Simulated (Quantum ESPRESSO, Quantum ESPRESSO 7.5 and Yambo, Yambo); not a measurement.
**Excitons of Te2Pt (1T monolayer): kernels and approximations**

Aim: follow the lowest exciton of Te2Pt (1T monolayer) as the mesh is refined.

Main program and level: Quantum ESPRESSO 7.5 and Yambo 5.3.0; PBE and many-body steps on it, plane waves.

## (1) The structure

The cell holds 3 atoms: 1 Pt and 2 Te. Cell: a = 4.026 Å, b = 4.026 Å, c = 16.000 Å, α = 90.0°, β = 90.0°, γ = 120.0°. Vacuum lies along c.

Structure file:

```cif
data_structure
_symmetry_space_group_name_H-M 'P 1'
_symmetry_Int_Tables_number 1
_cell_length_a 4.0264
_cell_length_b 4.0264
_cell_length_c 16.0000
_cell_angle_alpha 90.000
_cell_angle_beta 90.000
_cell_angle_gamma 120.000
_cell_volume 224.63
loop_
_atom_site_label
_atom_site_type_symbol
_atom_site_fract_x
_atom_site_fract_y
_atom_site_fract_z
_atom_site_occupancy
Pt1 Pt 0.00000 0.00000 0.50000 1
Te2 Te 0.33333 0.66667 0.58702 1
Te3 Te 0.66667 0.33333 0.41298 1
```

The structure was relaxed with PBE. The runs that relaxed it are not among those shown. Spin-orbit coupling is left out unless a step names it.

## (2) Empty states on the mesh, 6×6×1 mesh, 138 bands

This step: Quantum ESPRESSO 7.5; DFT, PBE, plane waves, norm-conserving pseudopotentials.

The sums over transitions need many empty states on a uniform mesh; this step solves for them.

Input file pw.in:

```
&control
  calculation = 'nscf'
  prefix = 'x'
  outdir = 'o'
  pseudo_dir = 'pseudo'
/
&system
  ibrav = 0
  nat = 3
  ntyp = 2
  ecutwfc = 88.0
  nbnd = 138
  force_symmorphic = .true.
/
&electrons
  conv_thr = 1e-9
  electron_maxstep = 80
  diago_full_acc = .true.
  diago_thr_init = 5e-6
/
ATOMIC_SPECIES
  Pt 195.08 Pt.upf
  Te 127.6 Te.upf
CELL_PARAMETERS angstrom
  4.0263586839 0.0000000000 0.0000000000
  -2.0131793420 3.4869289050 0.0000000000
  0.0000000000 0.0000000000 16.0000000000
ATOMIC_POSITIONS crystal
  Pt 0.0000000000 0.0000000000 0.5000000000
  Te 0.3333333333 0.6666666667 0.5870231947
  Te 0.6666666667 0.3333333333 0.4129768053
K_POINTS automatic
  6 6 1 0 0 0
```

On the command line:

```console
OMP_NUM_THREADS=1 mpirun -n 4 pw.x -nk 4 -in pw.in > pw.out
```

Output:

```text
Program PWSCF v.7.5 starts

     This program is part of the open-source Quantum ESPRESSO suite
     for quantum simulation of materials; please cite
         "P. Giannozzi et al., J. Phys.:Condens. Matter 21 395502 (2009);
         "P. Giannozzi et al., J. Phys.:Condens. Matter 29 465901 (2017);
         "P. Giannozzi et al., J. Chem. Phys. 152 154105 (2020);
     in publications or presentations arising from this work. More details at

     Atomic positions and unit cell read from directory:
     o/x.save/

     Message from routine setup:
[...]
-157.9949-157.9949-108.0259-108.0259-108.0259-108.0259-107.9931-107.9930
[...]
20.1235  20.1445  20.6212  20.6265  21.1528  21.2773  21.7472  21.9557
     [... 6 further rows ...]
    33.2894  33.4800  33.5505  33.7935  33.9570  34.2536  34.2713  34.5635
    35.0375  35.1484

          k = 0.0000-0.5774 0.0000 ( 21120 PWs)   bands (ev):

     [... further k-points ...]

     highest occupied, lowest unoccupied level (ev):     1.5901    2.5785

     XML data file, pseudopotentials, collected wavefunctions

=------------------------------------------------------------------------------=
   JOB DONE.
=------------------------------------------------------------------------------=
```

It took 88 s on 4 MPI ranks of Arm Neoverse V1, shared host; peak memory 1.4 GiB.

Numbers from this step:

* gap: 0.9884 eV
* k of the valence top: 0, 0, 0
* k of the conduction bottom: 0, 0.1667, 0
* least direct gap: 1.252 eV
* k points computed: 7
* lowest point of the top converged band, above the valence top: 33.41 eV

On this mesh the gap is 0.988 eV.

The density comes from a self-consistent run that is not shown.

## (3) Conversion and set-up

This step: Yambo 5.3.0; conversion and set-up on PBE, plane waves, norm-conserving pseudopotentials.

The states are converted to the many-body program's format and the q mesh is built.

On the command line:

```console
(cd o/x.save; p2y > p2y.log; mv SAVE ../..); yambo > setup.log
```

Output:

```text
 Yambo, version 5.3.0

 [02] CORE Variables Setup
 =========================

  [02.01] Unit cells
  ==================

  Cell kind             :  HCP
  Atoms in the cell     :  Pt  Te
  number of Pt atoms    :  1
  number of Te atoms    :  2

  List of atomic masses
  Mass of Pt    :  195.0800
  Mass of Te    :  127.6000

  List of atomic coordinates    : [cc]
  Pt1       :   0.00000   0.00000  15.11781  order 1
  Te1       : -0.44343E-09   4.3929       17.749      order 2
  Te2       :   3.80436   2.19645  12.48661  order 3

[...]
BZ  Q-points                                      :   36

 K/Q-points units:
 rlu = crystal or reduced units; cc = cartesian coordinates; iku = interal k-units

 Q [1]          [rlu]:  0.000000  0.000000  0.000000
 Q [2]          [rlu]: -0.59099E-17  0.16667       0.0000
 Q [3]          [rlu]: -0.11820E-16  0.33333       0.0000
 Q [4]          [rlu]:  0.17730E-16 -0.50000       0.0000
 Q [5]          [rlu]:  0.166667  0.166667  0.000000
 Q [6]          [rlu]:  0.166667  0.333333  0.000000
 Q [7]          [rlu]:  0.333333  0.333333  0.000000

  [03.01] X indexes
  =================

   [03.01.01] Sigma indexes
   ========================

 [06] Game Over & Game summary
```

## (4) Screening and self-energy, 6×6×1 mesh, 138 bands, screening to 108.8 eV

Now the one-shot GW correction: screening in the RPA, then the self-energy of the levels asked for.

This step: G0W0 on PBE, plane waves, norm-conserving pseudopotentials.

Input file gw1.in:

```
HF_and_locXC
gw0
dyson
ppa
em1d
rim_cut
rim_w
RandQpts= 3000000
RandGvec= 100 RL
CUTGeo= "slab z"
RandGvecW= 9 RL
EXXRLvcs= 88 Ry
VXCRLvcs= 352 Ry
Chimod= "HARTREE"
% BndsRnXp
 1 | 138 |
%
NGsBlkXp= 8 Ry
% LongDrXp
 1 | 1 | 0 |
%
% GbndRnge
 1 | 138 |
%
DysSolver= "n"
ExtendOut
PPAPntXp= 27.21138 eV
% QPkrange
 1 | 7 | 30 | 36 |
%
```

On the command line:

```console
OMP_NUM_THREADS=1 mpirun -n 4 yambo -F gw1.in -J gw1 -C gw1 > gw1.log
```

Output:

```text
 Yambo, version 5.3.0

 [02] CORE Variables Setup
 =========================

  [... cell, symmetries and grids as in the set-up ...]

  [02.05] Energies & Occupations
  ==============================

  [X] === General ===
  [X] Electronic Temperature                        :  0.000000  0.000000 [eV K]
  [X] Bosonic    Temperature                        :  0.000000  0.000000 [eV K]
  [X] Finite Temperature mode                       : no
  [X] El. density                                   :  0.29381E+24 [cm-3]
[...]
Sx RL components                                 :  21163

  QP @ state[ 1 ] K range                          :   1   7
  QP @ state[ 1 ] b range                          :   30   36
  GF energies kind                                 : Perdew, Burke & Ernzerhof(X)+Perdew, Burke & Ernzerhof(C)
  GF WF`s kind                                     : Perdew, Burke & Ernzerhof(X)+Perdew, Burke & Ernzerhof(C)
  Xs energies kind                                 : Perdew, Burke & Ernzerhof(X)+Perdew, Burke & Ernzerhof(C)
  Xs WF`s kind                                     : Perdew, Burke & Ernzerhof(X)+Perdew, Burke & Ernzerhof(C)

 [14] Game Over & Game summary
```

Numbers from this step:

```
G0W0 gap on the mesh                         : 1.843 eV
starting gap on the mesh                     : 0.9884 eV
k of the valence top                         : 0, 0, 0
k of the conduction bottom                   : 0, 0.1667, 0
least direct G0W0 gap on the computed points : 2.092 eV
```

The gap on the mesh goes from 0.99 eV to 1.84 eV, a correction of +0.85 eV.

The gap opens by 0.854 eV; the next steps shift the empty bands rigidly by 0.840 eV, the correction at the start's least direct gap.

## (5) Excitons

Optical absorption needs the electron-hole interaction, solved here in a basis of vertical transitions on the mesh.

This step: Bethe-Salpeter equation on PBE with a scissors shift, plane waves, norm-conserving pseudopotentials.

Input file bse2.in:

```
optics
bss
bse
em1s
dipoles
rim_cut
rim_w
RandQpts= 3000000
RandGvec= 100 RL
CUTGeo= "slab z"
RandGvecW= 9 RL
Chimod= "HARTREE"
BSKmod= "SEX"
BSEmod= "resonant"
BSSmod= "d"
BSENGexx= 30 Ry
BSENGBlk= 6 Ry
% BSEQptR
 1 | 1 |
%
% BSEBands
 28 | 38 |
%
% BEnRange
 0 | 7 | eV
%
% BDmRange
 0.1 | 0.1 | eV
%
BEnSteps= 141
% BLongDir
 1 | 0 | 0 |
%
% BndsRnXs
 1 | 82 |
%
NGsBlkXs= 6 Ry
% LongDrXs
 1 | 1 | 0 |
%
% KfnQP_E
 0.84 | 1.0 | 1.0 |
%
WRbsWF
```

On the command line:

```console
OMP_NUM_THREADS=1 mpirun -n 4 yambo -F bse2.in -J bse2 -C bse2 > bse2.log
```

Output:

```text
 Yambo, version 5.3.0

 [02] CORE Variables Setup
 =========================

  [... cell, symmetries and grids as in the set-up ...]

  [02.05] Energies & Occupations
  ==============================

  [X] === General ===
  [X] Electronic Temperature                        :  0.000000  0.000000 [eV K]
  [X] Bosonic    Temperature                        :  0.000000  0.000000 [eV K]
  [X] Finite Temperature mode                       : no
  [X] El. density                                   :  0.29381E+24 [cm-3]
  [X] Fermi Level                                   :  1.590123 [eV]

  [X] === Gaps and Widths ===
  [X] Conduction Band Min                           :  0.988375 [eV]
  [X] Valence Band Max                              :  0.000000 [eV]
  [X] Filled Bands                                  :   33
  [X] Empty Bands                                   :   34  138
  [X] Direct Gap                                    :  1.251668 [eV]
  [X] Direct Gap localized at k                     :  2
  [X] Indirect Gap                                  :  0.988375 [eV]
  [X] Indirect Gap between kpts                     :  1  2
  [X] Last valence band width                       :  1.626981 [eV]
  [X] 1st conduction band width                     :  1.331347 [eV]

 [03] Transferred momenta grid and indexing
 ==========================================

 [BZ sampling] Q-grid is User defined and/or read from the database

 IBZ Q-points                                      :   7
 BZ  Q-points                                      :   36

 K/Q-points units:
 rlu = crystal or reduced units; cc = cartesian coordinates; iku = interal k-units

 Q [1]          [rlu]:  0.000000  0.000000  0.000000
 Q [2]          [rlu]: -0.59099E-17  0.16667       0.0000
 Q [3]          [rlu]: -0.11820E-16  0.33333       0.0000
 Q [4]          [rlu]:  0.17730E-16 -0.50000       0.0000
 Q [5]          [rlu]:  0.166667  0.166667  0.000000
 Q [6]          [rlu]:  0.166667  0.333333  0.000000
 Q [7]          [rlu]:  0.333333  0.333333  0.000000

  [03.01] X + BSE indexes
  =======================

   [03.01.01] Sigma indexes
   ========================

 [04] Coloumb potential Random Integration (RIM)
 ===============================================

 Performing RIM of v_slab

  [04.01] RIM initialization
  ==========================

  * Diagonal components only detected *

  8 x (sBL volume)        :  0.036363 [a.u.]
  sBZ random points       :  3000000
  Points outside the sBZ  :  24000829
  RL volume               :  0.163632 [a.u.]
  Integrated volume       :  0.163626 [a.u.]

  [04.02] RIM integrals
  =====================

  Gamma point sphere radius             :  0.037316 [a.u.]
  Points outside the sphere             :  2398884
  [Int_sBZ(q=0) 1/q^2]*(Vol_sBZ)^(-1/3) =:  7.503529
                                 should be <:  7.795600

  Summary of Coulomb integrals for non-metallic bands |Q|[au] RIM/Bare

  Q [1] 0.100000E-4 0.962534 * Q [2] 0.158923 1.004183
  Q [5] 0.275263 1.026565 * Q [3] 0.317846 1.024535
  Q [6] 0.420471 1.017906 * Q [4] 0.476769 1.014816
  Q [7] 0.550525 1.011356
  Non-periodic chartesian directions : none
  Optical renormalization            :  30.23562 [au]
  Polarizability dimension           : length

 [05] Coloumb potential CutOffslab
 =================================

 Cut directionsZ
 Slab Cutoff:Z
 Symmetry test passed : yes

 [WARNING] [Xs] User bands 1-82 break level degeneracy

 [06] External/Internal QP corrections
 =====================================

 [QP_apply] Action to be applied: USER defined scissor

  [06.01]  QP corrections report
  ==============================

  [K+QP] === General ===
  [K+QP] Electronic Temperature                     :  0.000000  0.000000 [eV K]
  [K+QP] Bosonic    Temperature                     :  0.000000  0.000000 [eV K]
  [K+QP] Finite Temperature mode                    : no
  [K+QP] El. density                                :  0.29381E+24 [cm-3]
  [K+QP] Fermi Level                                :  0.000000 [eV]

[...]
[WARNING] [r,Vnl^pseudo] included in position and velocity dipoles.

  [WARNING] In case H contains other non local terms, these are neglected

 [08] Static Dielectric Matrix
 =============================

 [WR./bse2//ndb.em1s]------------------------------------------------------------
  Brillouin Zone Q/K grids (IBZ/BZ)                :    7   36    7   36
  RL vectors                                       :  24971 [WF]
  Coulomb cutoff potential                         : slab z
  Electronic Temperature                           :  0.000000 [K]
  Bosonic    Temperature                           :  0.000000 [K]
  Static diel. fun.  energies                      : Perdew, Burke & Ernzerhof(X)+Perdew, Burke & Ernzerhof(C)
  wavefunctions                                    : Perdew, Burke & Ernzerhof(X)+Perdew, Burke & Ernzerhof(C)
  Global Gauge                                     : length
  X matrix size                                    :   353
  X band range                                     :    1   82
  X e/h energy range                               : -1.000000 -1.000000 [eV]
  X Time ordering                                  : T
  X Hxc Kernel                                     : HARTREE
  X Drude frequency                                :  0.000000  0.000000
  X poles                                          :  100.0000 [o/o]
  RL vectors in the sum                            :  24971
  [r,Vnl] included                                 : yes
  Field direction                                  :  0.707107E-5  0.707107E-5   0.00000
  BZ energy Double Grid                            : no
  BZ energy DbGd points                            : 0
  BZ Q point size factor                           : -1.000000
  X Optical Averaged directions                    : none

 [09] Bethe Salpeter Equation driver
 ===================================

 [WARNING] Coulomb cutoff at q=0. Default/Suggested Lkind= bar

  [09.01] Bethe Salpeter Equation @q1
  ===================================

   [09.01.01] Transition pre-analysis @q1
   ======================================

   [09.01.02] Transition Groups build-up @q1
   =========================================

   [BSK] Transition groups (total):  14
   [BSK] Size (resonant):  1080
   [BSK]         (total):  1080
   [BSK] N. of matrices :  1

   [09.01.03] Loading Dipoles @q1
   ==============================

   [09.01.04] Independent Particles properties @q1
   ===============================================

   Optical renormalization       :  30.23562 [a.u.]
   Polarizability dimension      : length

   ==========================================================

   [BSE] Exchange components :   4265
   [BSE] Correlation components :   353  1647

    [09.01.05.01] RIM-W interpolation
    =================================

    [WARNING] RIM-W works only for 2D semiconductors with slab cutoff
    Found compatible q grid: 2D
    q_min[ 1 ]:  0.16667      0.11180E-11   0.0000     [rlu]
     0.166667  0.083333  0.000000 [iku]
    q_min[ 2 ]:  0.59099E-17  0.16667       0.0000     [rlu]
     0.59099E-17  0.16667       0.0000     [iku]
    G-vectors :   9
    G-vectors loaded:   63
    Number of interpolated frequencies:  1

    Evaluating coefficients q = 0

    [09.01.05.02] RIM-W integrals
    =============================

    8 x (sBL volume)        :  0.036363 [a.u.]
    sBZ random points       :  3000000
    Points outside the sBZ  :  24000829
    RL volume               :  0.163632 [a.u.]
    Integrated volume       :  0.163626 [a.u.]

    [09.01.05.03] RIM integrals
    ===========================

    Comparison between head Wc = W - v averages: < Wc > [au] RIM-W/RIM

     < -Wc [Q = 1] > 0.405684E-1 0.916003E-4 * < -Wc [Q = 2] > 0.005649 0.005491
     < -Wc [Q = 3] > 0.001043 0.001023 * < -Wc [Q = 4] > 0.352270E-3 0.348756E-3
     < -Wc [Q = 5] > 0.001527 0.001493 * < -Wc [Q = 6] > 0.496458E-3 0.490798E-3
     < -Wc [Q = 7] > 0.228095E-3 0.225517E-3

    Comparison between head Wc = W - v averages: < Wc > [au] RIM-W/RIM

     < -Wc [G = 1,G`=0] > 0.405684E-1 0.916003E-4 * < -Wc [G = 2,G`=0] >-0.001930 0.000000
     < -Wc [G = 3,G`=0] >-0.001929 0.000000 * < -Wc [G = 4,G`=0] >-0.124493E-4  0.00000
     < -Wc [G = 5,G`=0] >-0.124834E-4  0.00000 * < -Wc [G = 6,G`=0] > 0.140851E-3  0.00000
     < -Wc [G = 7,G`=0] > 0.140875E-3  0.00000 * < -Wc [G = 8,G`=0] >-0.211519E-4  0.00000
     < -Wc [G = 9,G`=0] >-0.211500E-4  0.00000

    [09.01.05.04] Screened interaction header I/O
    =============================================

    [09.01.05.05] Main kernel loop
    ==============================

    [09.01.05.06] Wave-Function Phases
    ==================================

    [BSE] WF phases found       :  75.10823 [o/o]

   [09.01.06] BSE solver(s) @q1
   ============================

   [09.01.07] Diago Solver @q1
   ===========================

 [12] Game Over & Game summary
```

This step gave:

```yaml
transitions_in_the_window: 1080
direct_gap_of_the_transition_levels: 2.092 eV
lowest_state: 1.492 eV
first_strong_exciton_over_a_fiftieth_of_the_strongest_listed: 1.492 eV
binding_of_the_lowest_state_below_the_direct_gap: 0.5992 eV
```

The lowest state lies at 1.492 eV, 0.599 eV under the direct gap.

Lines within 3 meV are set at the lowest of them, and the highest group, which the list may cut short, is left out. Lines of the exciton spectrum (strongest = 100):

| position (eV) | lines merged | strength, relative |
| --- | --- | --- |
| 1.492 | 2 | 100 |
| 1.515 | 1 | 1.3 |
| 1.523 | 1 | 0.1 |
| 1.530 | 1 | 2.1 |
| 1.537 | 1 | 3.6 |
| 1.541 | 2 | 2.4 |
| 1.552 | 2 | 41 |
| 1.563 | 1 | 0.0 |
| 1.566 | 1 | 0.0 |
| 1.630 | 5 | 25 |
| 1.661 | 1 | 0.0 |
| 1.887 | 4 | 7.3 |
| 1.895 | 1 | 0.0 |

The Im polarisability of the sheet has structure finer than the step of the table below, so its rows give means over 0.2 eV, whole bins alone (the curve runs from 0 to 7 eV). Peaks (eV: height): BSE 1.50: 96.2, 2.45: 28.9, 4.95: 16.8; no electron-hole interaction 2.15: 82.5, 3.15: 28.5, 5.50: 14.4.

Sheet polarisability (bohr); field along x; broadening 0.1 eV; transition window only. Limits: finite bands, cutoff and mesh; no spin polarisation; d states lean on the start; no spin-orbit coupling; exciton not shown settled in the k mesh. The Im polarisability of the sheet by photon energy; means over each step:

| photon energy (eV) | BSE | no electron-hole interaction |
| --- | --- | --- |
| 0.2 | 0.806 | 0.383 |
| 0.4 | 1.09 | 0.463 |
| 0.6 | 1.55 | 0.575 |
| 0.8 | 2.44 | 0.736 |
| 1.0 | 4.50 | 0.983 |
| 1.2 | 11.4 | 1.39 |
| 1.4 | 52.4 | 2.16 |
| 1.6 | 70.2 | 3.90 |
| 1.8 | 22.5 | 9.56 |
| 2.0 | 15.5 | 42.5 |
| 2.2 | 9.58 | 65.6 |
| 2.4 | 21.9 | 23.9 |
| 2.6 | 24.5 | 14.2 |
| 2.8 | 13.3 | 9.25 |
| 3.0 | 11.0 | 22.5 |
| 3.2 | 7.47 | 25.4 |
| 3.4 | 5.36 | 14.8 |
| 3.6 | 8.74 | 13.3 |
| 3.8 | 8.87 | 9.70 |
| 4.0 | 5.74 | 6.44 |
| 4.2 | 5.20 | 9.41 |
| 4.4 | 5.89 | 9.79 |
| 4.6 | 6.42 | 6.50 |
| 4.8 | 9.78 | 4.72 |
| 5.0 | 13.8 | 5.43 |
| 5.2 | 8.83 | 5.76 |
| 5.4 | 9.57 | 9.10 |
| 5.6 | 6.58 | 13.0 |
| 5.8 | 3.33 | 10.0 |
| 6.0 | 3.31 | 12.1 |
| 6.2 | 4.46 | 7.77 |
| 6.4 | 2.94 | 3.94 |
| 6.6 | 1.76 | 4.34 |
| 6.8 | 2.23 | 6.03 |

[end of part 1 of 4]

[Paths, hosts, dates, memory and timing lines, banners, echoed tables and standing remarks are left out of the program output.]

[Logs are printed without paths, hosts, clocks, repeated set-up lines and the standing remarks that a program may print on its own settings, such as how far it seeks lower states.]

[Runs of the session that timed out or met a known fault of the program may be left out.]

[Hosts, paths, dates, database ids (printed as entryN), source tags and the programs' standing remarks are cut or masked in the printed files.]
